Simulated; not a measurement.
## AlN (honeycomb bilayer): band gap by G0W0 on PBE

Aim: the quasiparticle gap of AlN (honeycomb bilayer), starting from PBE.

Program: an electronic-structure code. Level of theory: PBE, then G0W0 on it, plane waves, PAW. Results are calculated unless marked as measured.

## Step 1: Set-up

The cell holds 4 atoms: 2 Al and 2 N. Its edges and angles: a = 3.119 Å, b = 3.119 Å, c = 30.700 Å, α = 90.0°, β = 90.0°, γ = 120.0°. Regions: layer 1 (AlN-hc), 2 atoms (1 Al and 1 N); layer 2 (AlN-hc), 2 atoms (1 Al and 1 N). Vacuum lies along c.

Structure file:

```cif
data_structure
_symmetry_space_group_name_H-M 'P 1'
_symmetry_Int_Tables_number 1
_cell_length_a 3.1188
_cell_length_b 3.1188
_cell_length_c 30.7000
_cell_angle_alpha 90.000
_cell_angle_beta 90.000
_cell_angle_gamma 120.000
_cell_volume 258.62
loop_
_atom_site_label
_atom_site_type_symbol
_atom_site_fract_x
_atom_site_fract_y
_atom_site_fract_z
_atom_site_occupancy
Al1 Al 0.33333 0.66667 0.43904 1
N2 N 0.66667 0.33333 0.43868 1
Al3 Al 0.00000 0.00000 0.56096 1
N4 N 0.66667 0.33333 0.56132 1
```

The structure was relaxed with PBE-D3(BJ). The runs that relaxed it are not among those shown. The Coulomb interaction is cut off across the vacuum.

## Step 2: Bands along the symmetry lines

Levels along a band path and on the mesh show where this functional puts the band edges.

This step: DFT, PBE, plane waves, PAW; PAW set soft_1.

Contents of input.yaml:

```yaml
crystal:
  lattice:
    - [3.1188356373, 0.0, 0.0]
    - [-1.5594178186, 2.7009908921, 0.0]
    - [0.0, 0.0, 30.7]
  atoms:
    - { symbol: Al, position: [0.3333333333, 0.6666666667, 0.4390414855] }
    - { symbol: "N", position: [0.6666666667, 0.3333333333, 0.4386825391] }
    - { symbol: Al, position: [0.0, 0.0, 0.5609585145] }
    - { symbol: "N", position: [0.6666666667, 0.3333333333, 0.5613174609] }
  periodic: [true, true, false]
kpoints:
  mp_grid: { grid: [9, 9, 1] }
  band_path:
    path:
      - [0, 0, 0]
      - [0.5, 0, 0]
      - [0.3333333333333, 0.3333333333333, 0]
      - [0, 0, 0]
    npoints: 10
hamiltonian:
  xc: pbe
  pseudopotentials: { kind: paw, paw: { folder: soft_1 } }
scf:
  occupations: { method: fermi_dirac, width: 0.02 }
  n_extra_bands: 5
output:
  eigenvalues: true
  write_density: true
  write_potential: true
  elf: true
  volumetric_format: npy
```

Command:

```console
$ dft run input.yaml --threads 4 --pin off --max-ram 17510MiB --backend cpu --events-out ev --progress --plain --runs-dir out
```

Numbers of over 12 decimals in the logs are rounded to 6 here.

Log:

```text
scf.n_extra_bands = 5 over 8 filled bands (N_el = 16.0): the run solves 13 bands
Engine: dft, aarch64-unknown-linux-gnu
Pseudopotentials: kind: paw
Pseudopotential: Al, paw, valence charge 3, recommended cutoff 420 eV (normal), soft_1/Al.paw
Pseudopotential: N, paw, valence charge 5, recommended cutoff 420 eV (normal), soft_1/N.paw
Functional definition: PBE
  parameter kappa = 0.804
  parameter beta = 0.066725
  exchange = pbe_x(kappa = kappa, mu = beta*pi^2/3)
  correlation = pbe_c(beta = beta)
Crystal: 4 atoms, lattice volume = 258.615 Å³
Basis set: ecut = 420 eV, 5011 PW (Γ)
Bands: 13, of which v1, the nominal top of the filled ones, is band 8 counted from 1 (7 counted from 0)
Symmetry: 12 space group operations
Space group: P-3m1 (ITA 164), of the structure as read, at distance tolerance 6.4e-5 Å
k-points: 12 of 81
Non-local potential: Al, projectors of the file, l = 0: 2, l = 1: 2, l = 2: 1
Non-local potential: N, projectors of the file, l = 0: 2, l = 1: 2, l = 2: 1
PAW form: soft (Blöchl's): semilocal exchange-correlation on the pseudo side does not see the compensation charge
PAW one-centre angular grid: Al, 110 points (default); XC on 64 Gauss nodes
PAW one-centre angular grid: N, 110 points (default); XC on 64 Gauss nodes
Initial density: superposition of atomic densities (neutral atoms: chi_scale 0, normalization atom)
Initial wavefunctions: pseudopotential atomic-orbital guess
Functional: x = pbe(κ = 0.804, μ = 0.219515), c = pbe(β = 0.066725)
SCF iter   1: F=—  HF=-1853.943594 eV  |F-HF|=—  |Δ(HF+E_count)|=         —  Δρ=8.38e-2  dr2=2.49e1  ethr=3.10e-3  ⟨swp⟩=12.2  Hψ=1683  notcnv=0
preconditioner: auto → none  [insulator: Δε(μ)=5.208 eV  Ē_g=14.079 eV  σ=0.020 eV  W_gap=1.00  n_scr=16 (ndim 8)  ℏωp=9.2 eV  f_vac=0.698  D(μ)=0.00/eV (n_scr^D=0)  ε∞_Penn≈1.4]
SCF iter   2: F=—  HF=-1848.300520 eV  |F-HF|=—  |Δ(HF+E_count)|=    5.64e0  Δρ=5.77e-2  dr2=6.62e0  ethr=3.10e-3  ⟨swp⟩=5.7  Hψ=659  notcnv=0  defer=12
SCF iter   3: F=—  HF=-1846.529909 eV  |F-HF|=—  |Δ(HF+E_count)|=    1.77e0  Δρ=1.29e-2  dr2=3.04e-1  ethr=3.10e-3  ⟨swp⟩=3.7  Hψ=479  notcnv=0  defer=12
SCF iter   4: F=—  HF=-1846.481456 eV  |F-HF|=—  |Δ(HF+E_count)|=   4.85e-2  Δρ=3.48e-3  dr2=7.69e-2  ethr=1.90e-3  ⟨swp⟩=4.9  Hψ=417  notcnv=0  defer=12
SCF iter   5: F=—  HF=-1846.462537 eV  |F-HF|=—  |Δ(HF+E_count)|=   1.89e-2  Δρ=1.73e-3  dr2=1.11e-2  ethr=4.81e-4  ⟨swp⟩=4.4  Hψ=315  notcnv=0  defer=13
SCF iter   6: F=—  HF=-1846.459786 eV  |F-HF|=—  |Δ(HF+E_count)|=   2.75e-3  Δρ=5.52e-4  dr2=1.12e-3  ethr=6.95e-5  ⟨swp⟩=4.0  Hψ=312  notcnv=0  defer=13
SCF iter   7: F=—  HF=-1846.459440 eV  |F-HF|=—  |Δ(HF+E_count)|=   3.47e-4  Δρ=5.63e-5  dr2=3.60e-5  ethr=7.02e-6  ⟨swp⟩=3.7  Hψ=307  notcnv=0  defer=13
SCF iter   8: F=—  HF=-1846.459433 eV  |F-HF|=—  |Δ(HF+E_count)|=   6.53e-6  Δρ=1.20e-5  dr2=2.79e-7  ethr=2.25e-7  ⟨swp⟩=3.3  Hψ=314  notcnv=0  defer=12
SCF iter   9: F=-1846.459433 eV  HF=-1846.459433 eV  |F-HF|=2.08e-10  |Δ(HF+E_count)|=   2.11e-7  Δρ=2.84e-6  dr2=2.73e-8  ethr=6.25e-10  ⟨swp⟩=15.0  Hψ=1210  notcnv=0
SCF 1 converged in 9 iterations: F = -1846.459433 eV  dr2 = 2.73e-8
  greatest PAW one-centre occupation: 0.792 electrons in one spin orbital (limit 2), on the N atom at site 3 (counted from 0), in its partial waves of l = 0
NSCF: frozen V_eff on 31 k-points
WARN: The output density's exchange-correlation potential varies sharply where the density is thin. Do not read a vacuum level from v_tot or v_xc, or from such a field of the output density. On a cell that repeats whose density bears no net charge and no dipole along the vacuum's axis use v_es (v_loc + v_h of the components); under efield.dipole_correction with no amplitude use v_es + v_field, which holds any externa [...]
SCF converged after 9 iterations
Free energy (F): -1846.459433 eV
Harris-Foulkes:  -1846.459433 eV  (|F-HF|=2.08e-10)
Internal energy: -1846.459433 eV  (E = F + TS)
E sigma→0 (E₀):  -1846.459433 eV
Fermi energy:    -4.009222 eV
--- Per-component energies (eV) ---
  E_band       = -161.840403
  E_kinetic    = 306.647451
  E_local      = -15592.413339  (includes V_loc(G=0)·N_el)
  E_nonlocal   = 90.395528
  E_hartree    = 7645.604514
  E_xc         = -194.833583
  E_vxc        = -209.351494  (∫ρ·V_xc dr)
  E_paw        = -1195.873589  (= ΣΔE_a)
  E_vpaw       = -48.319121  (= ΣTr[D̂ρ^β])
  E_aug_tail   = 0.001727  (compensation charges beyond the density's cutoff)
  E_ewald      = 7094.011858
  E_smearing   = -0.000000  (= −TS)
  E_closure    = 0.000000  (closes the sum)
  Σ components = -1846.459433   (vs F -1846.459433, Δ=0.00e0)
--- Band table (eV; the first three rows and the last of 12) ---
  k-point 0: bands = [... 4 lower, -6.1091, -6.1091, -6.0849, -6.0849, -2.8683, -1.4475 (-1.4476°), -0.2149 (-0.2328°), 0.1937, ... 1 higher]
  k-point 1: bands = [... 4 lower, -6.7730, -6.6716, -6.2073, -6.1800, -2.3882, -1.0991 (-1.0991°), -0.0088 (-0.0217°), 0.5036, ... 1 higher]
  k-point 2: bands = [... 4 lower, -7.4443, -6.5524, -6.4411, -6.4071, -1.4571, -0.3767 (-0.3767°), 0.3503 (0.3490°), 1.2996, ... 1 higher]
  k-point 11: bands = [... 4 lower, -8.9865, -8.9865, -5.6090, -5.1641, 0.3330, 0.3330, 2.2961, 2.2961, ... 1 higher]
  ° read free of the cell's end (the report's vacuum.weakly_bound_levels)
```

The job ended after 2.1 s (4 threads of Arm Neoverse V1, shared host; peak memory 0.48 GiB).

Numbers from this step:

```
filled bands                    : 8
gap                             : 2.296 eV
valence top at                  : K
conduction bottom at            : Γ
least direct gap                : 3.217 eV
cell height                     : 30.7 Å
thickness between outer atoms   : 3.765 Å
ionisation potential (top face) : 5.164 eV
electron affinity (top face)    : 2.868 eV
```

Over mesh and path the gap is 2.296 eV, from k = (0.333, 0.333, 0.000) to k = Γ. The least direct gap found is 3.217 eV, at k = Γ. The program's warnings for this run: xc potential rough in thin density.

Electronic bands along the path, in eV, zero at the top of the highest nominally filled band; v1 is the highest filled band, c1 the lowest empty one:

```csv
point,v4,v3,v2,v1,c1,c2,c3,c4
Γ,-0.94,-0.94,-0.92,-0.92,2.30,3.72,4.95,5.36
halfway,-2.12,-1.34,-1.31,-1.25,3.96,4.98,5.53,6.72
M,-1.69,-1.64,-0.79,-0.25,4.22,5.55,5.96,6.35
halfway,-2.62,-2.53,-0.64,-0.14,4.57,6.10,6.52,7.18
K,-3.82,-3.82,-0.44,0.00,5.50,5.50,7.46,7.46
halfway,-1.86,-1.78,-1.72,-1.04,4.41,5.33,5.56,7.16
Γ,-0.94,-0.94,-0.92,-0.92,2.30,3.72,4.95,5.36
```

ELF in the ca plane at fractional y = 0.333, with atoms of N within 0.2 Å of it. It is the smooth field of the valence electrons, not physical close to the nuclei.

Ten even steps from '0' (0.00) to '9' (0.84), each cell a mean:
```
00000000000000000246899986201479999753100000
00000000000000001357986897301589779864210000
00000000000000001357971597301588238874210000
00000000000000001357997997301589889864200000
00000000000000000136899986201479999752100000
00000000000000000013456553100245665421000000
00000000000000000011221221000122112110000000
00000000000000000023567653100246776421000000
```
Columns run along c (16.0 Å, from fractional 0.18 to 0.70 of the cell), rows up along a (3.1 Å). Atoms in or near the plane, at fractional coordinates: N at (0.44, 0.67), N at (0.56, 0.67).

Valence density in the ca plane at fractional y = 0.333, with atoms of N within 0.2 Å of it. It is the smooth field of the valence electrons, not physical close to the nuclei.

Ten steps, logarithmic in the rise over the least value, from '0' (0.0 e/Å³) to '9' (3.5 e/Å³), each cell a mean:
```
00000000000000000013567753211246776421000000
00000000000000000024689974211358997531000000
00000000000000000024799974211368998531000000
00000000000000000024689864211357997531000000
00000000000000000013467653211245765421000000
00000000000000000012344432111234444310000000
00000000000000000012333332111123333210000000
00000000000000000012345442111234554310000000
```
Columns run along c (16.0 Å, from fractional 0.18 to 0.70 of the cell), rows up along a (3.1 Å). Atoms in or near the plane, at fractional coordinates: N at (0.44, 0.67), N at (0.56, 0.67).

## Step 3: One-shot GW

G0W0 replaces the xc potential by a self-energy built once from the orbitals of the start. Levels are corrected in the window of bands that the input names, at points of the mesh.

This step: G0W0 on PBE, plane waves, PAW; PAW set soft_1.

input.yaml, the sections that differ from step 2:

```yaml
kpoints:
  mp_grid: { grid: [6, 6, 1] }
scf:
  occupations: { method: fixed }
  convergence: { dr2_threshold: 1.0e-10 }
gw:
  n_empty_bands: 381
  ecut_chi: 75.0
  qp_bands: [v2, c2]
  qp_kpoints: band_edges
  screening: { model: contour_deformation }
# crystal, hamiltonian: as in step 2
# output: removed
```

Log:

```text
[...]
Crystal: 4 atoms, lattice volume = 258.615 Å³
Basis set: ecut = 420 eV, 5011 PW (Γ)
Bands: 12, of which v1, the nominal top of the filled ones, is band 8 counted from 1 (7 counted from 0)
[... 1 set-up line as in the run before ...]
[...]
k-points: 7 of 36
[...]
SCF iter   1: F=—  HF=-1853.943401 eV  |F-HF|=—  |Δ(HF+E_count)|=         —  Δρ=8.40e-2  dr2=2.50e1  ethr=3.10e-3  ⟨swp⟩=7.3  Hψ=612  notcnv=0  defer=13
[...]
SCF iter  11: F=-1846.457887 eV  HF=-1846.457887 eV  |F-HF|=2.27e-13  |Δ(HF+E_count)|=  1.66e-10  Δρ=1.38e-7  dr2=2.67e-11  ethr=1.00e-12  ⟨swp⟩=10.9  Hψ=713  notcnv=0
SCF 1 converged in 11 iterations: F = -1846.457887 eV  dr2 = 2.67e-11
[...]
NSCF: frozen V_eff on 7 k-points
G₀W₀ screening: q 1/7
[... further progress lines ...]
SCF converged after 11 iterations
Free energy (F): -1846.457887 eV
[...]
Internal energy: -1846.457887 eV  (E = F + TS)
E sigma→0 (E₀):  -1846.457887 eV
Fermi energy:    -5.162273 eV
[...]
--- Band table (eV; the first three rows and the last of 7) ---
  k-point 0: bands = [... 4 lower, -6.1068, -6.1068, -6.0826, -6.0826, -2.8671, -1.4465 (-1.4465°), -0.2142, 0.1942]
  k-point 1: bands = [... 4 lower, -7.3275, -6.7836, -6.3125, -6.2821, -1.9432, -0.7590 (-0.7591°), 0.1953, 0.8535]
  k-point 2: bands = [... 4 lower, -6.7195, -6.6829, -6.6425, -5.9650, -0.5700, 0.1750, 0.3583, 2.0224]
  k-point 6: bands = [... 4 lower, -8.9845, -8.9845, -5.6072, -5.1623, 0.3341, 0.3341, 2.2974, 2.2974]
  ° read free of the cell's end (the report's vacuum.weakly_bound_levels)
--- G₀W₀: contour deformation, 6 samples at zero and on the imaginary axis and 2 off it, 36 q-points, 381 empty bands' worth ---
  eigenvalues of the whole cell's RPA ε∞ on this k-mesh (on a slab, of 1 + 4πα/V) = 1.1650, 1.7141, 1.7141; static W/v taken at q = 0 is 0.701841
  bands read: the sum over 389 bands ends inside a degenerate multiplet in 1 slot, whose members it reads at an even weight; the widest, k=0: bands 389 to 390 (counted from 1) at 1/2 each
  gw.qp_kpoints: band_edges: 5 of 7 stored k-points solved, in 1 pass; an edge of the gap read off the rows below is read off those points alone
    valence top: of the k-points left out ik 2 came nearest to being solved in a further pass, in band 8 (counted from 1, as in the quasiparticle table): it holds the edge there only if its correction is more favourable than any solved in that band by at least 0.788 eV; those differ by 0.073 eV
    conduction bottom: of the k-points left out ik 4 came nearest to being solved in a further pass, in band 9 (counted from 1, as in the quasiparticle table): it holds the edge there only if its correction is more favourable than any solved in that band by at least 2.108 eV; those differ by 0.092 eV
    ik  band        ε_KS         Σx   Σc(E_QP)       V_xc       Z   E_QP_lin       E_QP  E_QP is
     0     7     -6.0826   -22.1809     3.3310   -17.8450  0.7595    -7.1063    -7.0874  root
     0     8     -6.0826   -22.1809     3.3310   -17.8450  0.7595    -7.1063    -7.0874  root
     0     9     -2.8671    -5.5336    -2.6391    -8.9756  0.8287    -2.0564    -2.0642  root
     0    10     -1.4465    -4.8321    -2.3905    -8.1191  0.8368    -0.5381    -0.5499  root
     1     7     -6.3125   -22.0676     3.3686   -17.6525  0.7577    -7.3802    -7.3590  root
     1     8     -6.2821   -22.1201     3.3710   -17.7078  0.7579    -7.3443    -7.3234  root
     1     9     -1.9432    -5.6558    -2.6272    -9.1344  0.8232    -1.0821    -1.0918  root
     1    10     -0.7590    -4.2591    -2.2373    -7.3540  0.8392     0.1103     0.0985  root
     3     7     -5.9504   -18.7707     2.9129   -14.6744  0.7508    -7.1664    -7.1338  root
     3     8     -5.4159   -19.4938     2.8171   -15.6060  0.7555    -6.5096    -6.4866  root
     3     9     -0.9387    -3.9827    -3.1986    -7.9738  0.8199    -0.1370    -0.1463  root
     3    10      0.3866    -5.1808    -3.5038    -9.7433  0.8120     1.4651     1.4453  root
     5     7     -6.0105   -18.5335     2.8780   -14.4613  0.7512    -7.2383    -7.2047  root
     5     8     -5.4443   -19.3923     2.8049   -15.5099  0.7557    -6.5452    -6.5218  root
     5     9     -0.4342    -4.7442    -3.2631    -8.8915  0.8099     0.4626     0.4500  root
     5    10      0.9164    -4.2761    -3.2791    -8.5341  0.8038     1.9147     1.8952  root
     6     7     -5.6072   -19.2783     2.8754   -15.2868  0.7527    -6.7505    -6.7234  root
     6     8     -5.1623   -19.8367     2.7899   -16.0270  0.7565    -6.2020    -6.1821  root
     6     9      0.3341    -4.0192    -3.5453    -8.4335  0.8055     1.2168     1.2030  root
     6    10      0.3341    -4.0192    -3.5453    -8.4335  0.8055     1.2168     1.2030  root
```

Run time: 54 s. Hardware: 4 threads; peak memory 1.8 GiB; 3.5 min of CPU time.

Numbers from this step:

```yaml
bands_summed: 389
plane_waves_in_the_screening_matrix: 379
q_points_in_the_mesh: 36
g0w0_gap_over_the_corrected_points: 4.118 eV
k_of_the_valence_top: 0.3333, 0.3333, 0
k_of_the_conduction_bottom: 0, 0, 0
starting_gap_on_the_mesh: 2.295 eV
z_at_the_valence_top: 0.7565
z_at_the_conduction_bottom: 0.8287
least_direct_g0w0_gap_over_the_corrected_points: 5.023 eV
```

Over 5 of 7 irreducible mesh points the G0W0 gap is 4.118 eV, from k = (0.333, 0.333, 0.000) to k = Γ. The PBE gap of this run on the mesh is 2.295 eV. The two states that bound the G0W0 gap lie that far apart at the start, so the correction of the gap is 4.118 − 2.295 = +1.823 eV. The start of this run differs from the step before in mesh (9×9×1 and 6×6×1).

Labels follow the order of the start: v1 is the top filled band, c1 the lowest empty one; levels that stay degenerate share a row, the window can cut a multiplet, doubted levels are not marked in this list, bands outside the window were not corrected, and the list may be a part of the corrected levels. The levels before and after the correction (eV, zero at the valence-band top of each column):

```csv
,conduction bottom,valence top
Kohn-Sham,2.30,0.00
G0W0,4.12,0.00
```

```csv
,level,occupation,energy (eV)
Kohn-Sham,Γ v2-v1,2,-0.920
Kohn-Sham,Γ c1,0,2.295
Kohn-Sham,Γ c2,0,3.716
Kohn-Sham,(0.333 0.333 0) v2,2,-0.445
Kohn-Sham,(0.333 0.333 0) v1,2,0.000
Kohn-Sham,(0.333 0.333 0) c1-c2,0,5.496
G0W0,Γ v2-v1,2,-0.905
G0W0,Γ c1,0,4.118
G0W0,Γ c2,0,5.632
G0W0,(0.333 0.333 0) v2,2,-0.541
G0W0,(0.333 0.333 0) v1,2,0.000
G0W0,(0.333 0.333 0) c1-c2,0,7.385
```

The parts of the quasiparticle energy for the two states that bound the G0W0 gap, in eV on the run's own scale (QP = start + Σx + Σc − Vxc, with Σc at the quasiparticle energy):

```csv
edge,k,band,start,Σx,Σc,Vxc,Z,QP
valence top,"(0.333, 0.333, 0.000)",8,−5.162,−19.837,2.790,−16.027,0.756,−6.182
conduction bottom,Γ,9,−2.867,−5.534,−2.639,−8.976,0.829,−2.064
```

## Step 4: Side by side

Each gap is the least one over the points named; times are wall times on shared hosts, not benchmarks. A G0W0 time includes the run's own self-consistent start. Rows marked * are further runs, not shown as steps, whose inputs differ from the G0W0 step on the same start in the columns given; solver thresholds can differ too.

```csv
level,mesh,"files, cutoff","bands summed, screening",points,gap (eV),valence top,conduction bottom,least direct gap (eV),time
PBE,9×9×1,"soft_1 PAW, 420 eV",-,mesh and path,2.296,"(0.333, 0.333, 0.000)",Γ,3.217,2.1 s
G0W0@PBE*,6×6×1,"soft_1 PAW, 420 eV","162, 41 eV",5 of 7 irreducible mesh points,3.874,"(0.333, 0.333, 0.000)",Γ,4.753,12 s
G0W0@PBE,6×6×1,"soft_1 PAW, 420 eV","389, 75 eV",5 of 7 irreducible mesh points,4.118,"(0.333, 0.333, 0.000)",Γ,5.023,54 s
```

## Step 5: Results

* PBE gap over mesh and path: 2.296 eV, from k = (0.333, 0.333, 0.000) to k = Γ
* G0W0@PBE gap over 5 of 7 irreducible mesh points: 4.118 eV, from k = (0.333, 0.333, 0.000) to k = Γ
* GW settings: 6×6×1 mesh, 381 empty bands, screening to 75 eV, PAW set soft_1 files
* known limits: finite bands, screening cutoff and k mesh; no spin-orbit coupling in G0W0

What this shows: Over 5 of 7 irreducible mesh points the G0W0 gap is 4.118 eV, from k = (0.333, 0.333, 0.000) to k = Γ. The PBE gap of this run on the mesh is 2.295 eV. The two states that bound the G0W0 gap lie that far apart at the start, so the correction of the gap is 4.118 − 2.295 = +1.823 eV. The valence state moves by −6.182 − (−5.162) = −1.020 eV and the conduction state by −2.064 − (−2.867) = +0.803 eV, on the run's own scale; with 162 bands the edge states move by −0.765 and +0.814 eV, so the split between the edges depends on the bands and cutoff. Both edges that PBE shows over mesh and path lie at k points where levels were corrected. Levels at other points were not corrected, so a lower G0W0 gap elsewhere in the zone is not ruled out. From 162 bands and 41 eV to 389 bands and 75 eV the gap moves by 4.118 − 3.874 = +0.244 eV; bands and screening cutoff rise together, so their parts are not told apart. Two runs can't test a law of convergence, so the limit is not known. The G0W0 runs are scalar-relativistic. No pair of G0W0 runs that differ in the mesh alone is shown (6×6×1 is a supercell whose nearest images lie 19 Å apart), so the error from the mesh is not known here. G0W0 is shown with one set of atomic data (soft_1 PAW), so the error from the files is not known here.

[Paths, hosts, dates, memory and timing lines, banners, echoed tables and standing remarks are left out of the program output.]

[Logs are printed without paths, hosts, clocks, repeated set-up lines and the standing remarks that a program may print on its own settings, such as how far it seeks lower states.]

[Runs of the session that timed out or met a known fault of the program may be left out.]

[Cells called generated may have been cut or substituted from an entry of the Crystallography Open Database or the Materials Project.]

[Hosts, paths, dates, database ids (printed as entryN), source tags and the programs' standing remarks are cut or masked in the printed files.]
